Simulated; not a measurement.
# Force difference against the spacing of support functions in random alloy of the diamond Si-Ge line, x = 0.375 (64 atoms)

The cell holds 64 atoms: 24 Ge and 40 Si. Its edges and angles: a = 11.156 Å, b = 11.156 Å, c = 11.156 Å, α = 90.0°, β = 90.0°, γ = 90.0°. It derives from Si (diamond Si-Ge) and Ge, repeated 2×2×2. Diamond Si-Ge: 64 atoms, 24 of 64 Si sites given to Ge at random, cell and internal coordinates interpolated linearly between the end members (Vegard's rule); not relaxed, displaced by a Gaussian of 0.02 Å. Lattice constants are starting values near those of PBE.

Calculated with an electronic-structure code: Kohn-Sham DFT, PBE, PAW (set soft_2), localised support functions (medium), with the spacing typed; the reference is Kohn-Sham DFT, PBE, PAW (set soft_2), plane waves, cutoff 750 eV, Γ point, fermi-dirac smearing of 0.025 eV, with an r.m.s. force component of 0.402 eV/Å.

```
spacing (Å)  r.m.s. force difference (meV/Å)     time
      0.183                            0.089  3.1 min
      0.206                            0.097  2.1 min
      0.263                                ?        ?
      0.297                            0.316     93 s
      0.343                            2.464     55 s
      0.411                            304.6     44 s
```

**Question.** Fit a power law of the spacing to the rows given and interpolate to the withheld row.

Worked fit:

A power law y = A x^b is a line in u = ln x and v = ln y.

| u = ln x | v = ln y |
| --- | --- |
| -1.69827 | -2.41912 |
| -1.57988 | -2.33304 |
| -1.21402 | -1.15201 |
| -1.07002 | 0.901786 |
| -0.889162 | 5.71889 |

With n = 5: mean u = -1.29027, mean v = 0.143301, Σ(u − ū)² = 0.46555, Σ(u − ū)(v − v̄) = 4.0673. Slope b = 4.0673 / 0.46555 = 8.7367; intercept a = v̄ − b ū = 11.416.

At the withheld row u = -1.336, v = a + b u = -0.2527, and y = exp(v).

Prediction at 0.263: 0.7767 meV/Å. The run gave 0.18 meV/Å, so the fit is high by 0.60 meV/Å (331 % of the value).

The fitted exponent is 8.7. Between neighbouring rows, the withheld one included, the exponents are 0.73, 2.5, 4.6, 14 and 27, so one power law doesn't hold over the range: the values level off at a floor. Among the rows given, the largest relative miss of the fit is at 0.297, by 1.9 meV/Å (611 %).

Limits: The difference holds the reference's own basis error, which sets a floor under it.

Wall times in the study that this comes from, which may hold more runs than are used here (Si5Ge3, 64 atoms, k-mesh 1×1×1), all on 4 threads of Arm Neoverse V1, shared host:

| run | level | cutoff | runs | wall time |
| --- | --- | --- | --- | --- |
| SCF | PBE | 750 eV | 1 | 28 s |
| SCF (altered settings) | PBE, medium-accuracy support functions | 420 eV | 3 | 44 to 93 s each |
| SCF | PBE, medium-accuracy support functions | 420 eV | 3 | 85 s to 3.1 min each |

[Logs are printed without paths, hosts, clocks, repeated set-up lines and the standing remarks that a program may print on its own settings, such as how far it seeks lower states.]

[Hosts, paths, dates, database ids (printed as entryN), source tags and the programs' standing remarks are cut or masked in the printed files.]
